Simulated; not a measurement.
Records of electronic-structure calculations.

1T-PtSSe bilayer (like faces together) in a perpendicular field. The cell holds 6 atoms: 2 Se, 2 Pt and 2 S. Its edges and angles: a = 3.629 Å, b = 3.629 Å, c = 25.695 Å, α = 90.0°, β = 90.0°, γ = 120.0°. Regions: layer 1: 1T-PtSSe, 3 atoms (1 Se, 1 Pt and 1 S); layer 2: 1T-PtSSe, 3 atoms (1 Se, 1 Pt and 1 S). Vacuum lies along c. The calculation used plane-wave DFT, PBE-D3(BJ), built-in PAW (and 1 further level or step), with cutoff 420 eV, 18×18×1 k-mesh, smearing width 0.05 eV, 2 layers, stack 1T-PtSSe bilayer (like faces together) in one of its runs. The gap without field is 0.625 eV. The ionisation energy, upper face is 4.82 eV. The electron affinity, upper face is 4.19 eV and the step between the vacuum levels is -0.111 eV. The equivalent conductor thickness, atoms held is 9.61 Å. It took 9 runs, 5.8 min in all on 4 threads of Intel Xeon Platinum 8175M at 2.50GHz (Skylake/Cascade Lake), shared host (the runs of this entry). The induced dipole equals that of a perfect conductor 9.61 Å thick, while the outer atoms lie 7.70 Å apart; an out-of-plane ε follows only once a thickness t is chosen, by 1 − 1/ε = 9.61 Å / t. The two faces differ: the vacuum level above lies 0.11 eV lower than the one below. The program's warnings: xc potential rough in thin density. Semilocal functionals give gaps that are too small, and excitons are not included. Spin-orbit coupling is left out, which matters for the bands of elements this heavy.

[Hosts, paths, dates, database ids (printed as entryN), source tags and the programs' standing remarks are cut or masked in the printed files.]

[Maps of the electrostatic potential energy from the program leave out the sawtooth potential of an applied field or a dipole correction, so their vacuum need not be flat; planar profiles and work functions include it.]
